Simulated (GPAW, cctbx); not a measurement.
# What do these deviations say about the bonding?

Ni3Pt, Pm-3m (no. 221), a = 3.6658 Å, b = 3.6658 Å, c = 3.6658 Å, α = 90.00°, β = 90.00°, γ = 90.00°.

```csv
atom,mult.,x,y,z
Pt1,1,0,0,0
Ni1,3,0,1/2,1/2
```

The structure was built from the Cu3Au structure type, with a starting volume within about 10 % of a database entry's, and then relaxed; it need not be the stable form.

Absolute values of the static structure factors of the conventional cell from DFT (PBE, GPAW) against free spherical atoms, in electrons:

```csv
hkl,d (Å),free atoms,crystal
010,3.666,46.88,46.64
011,2.592,44.48,44.22
111,2.116,125.63,125.57
020,1.833,119.02,118.94
021,1.639,39.75,39.66
121,1.497,38.65,38.59
022,1.296,100.55,100.64
122,1.222,36.06,36.07
030,1.222,36.06,36.06
031,1.159,35.36,35.39
```

**Question.** Which way does charge move, and which reflections show it best?

Project each element's phase sum on the total phase. |F| rises if density moves to atoms that scatter in phase and falls if it moves to atoms that scatter against it; the rule is for low angles, since changes of shape take over beyond. Where all elements are in phase the terms compete, and the compactness of the donor's and the acceptor's density matters too.

| hkl | Pt in phase | Ni in phase | change (e) | (%) |
| --- | --- | --- | --- | --- |
| 010 | +1.0 | -1.0 | -0.24 | -0.5 |
| 011 | +1.0 | -1.0 | -0.27 | -0.6 |
| 111 | +1.0 | +3.0 | -0.06 | 0.0 |
| 020 | +1.0 | +3.0 | -0.07 | -0.1 |
| 021 | +1.0 | -1.0 | -0.09 | -0.2 |
| 121 | +1.0 | -1.0 | -0.05 | -0.1 |
| 022 | +1.0 | +3.0 | +0.09 | +0.1 |
| 122 | +1.0 | -1.0 | +0.01 | 0.0 |

Low-angle reflections that set elements apart and change by more than 0.05 e: 010 and 011. The signs fit a gain of density on Ni and a loss on Pt. The best witness is 011, -0.6 %, where Ni enters with -1.0. The real-space density agrees: Voronoi charges Pt +0.28, Ni -0.09 e. The shortest bond, Pt–Ni, has Δρ = +0.03 e/Å³ at its midpoint. Limits: a ferromagnetic start is the only order tried, and the real ground state may be antiferromagnetic or insulating.

Run times and hardware (Ni3Pt), on shared hosts:

| program | run | level | atoms | k-mesh | cutoff | hardware | wall time |
| --- | --- | --- | --- | --- | --- | --- | --- |
| GPAW | relaxation | PBE, spin-polarised | 4 | 5×5×5 | 570 eV | 4 MPI ranks of Arm Neoverse N1 | 92 s |
| GPAW | SCF and density | PBE, spin-polarised | 4 | 6×6×6 | 450 eV | 4 MPI ranks of Arm Neoverse N1 | 35 s |
| cctbx | structure factors | – | – | – | – | 1 thread of Arm Neoverse N1 | 0.45 s |

Each time is that of one step. Some steps read the files of earlier runs, which need not all be listed here.

[Outputs are excerpts: Python notices, other lines and further rows are left out; steps that failed or that the build refused (PBEsol, TPSS) are not shown.]

[Logs are printed without paths, hosts, clocks, repeated set-up lines and the standing remarks that a program may print on its own settings, such as how far it seeks lower states.]
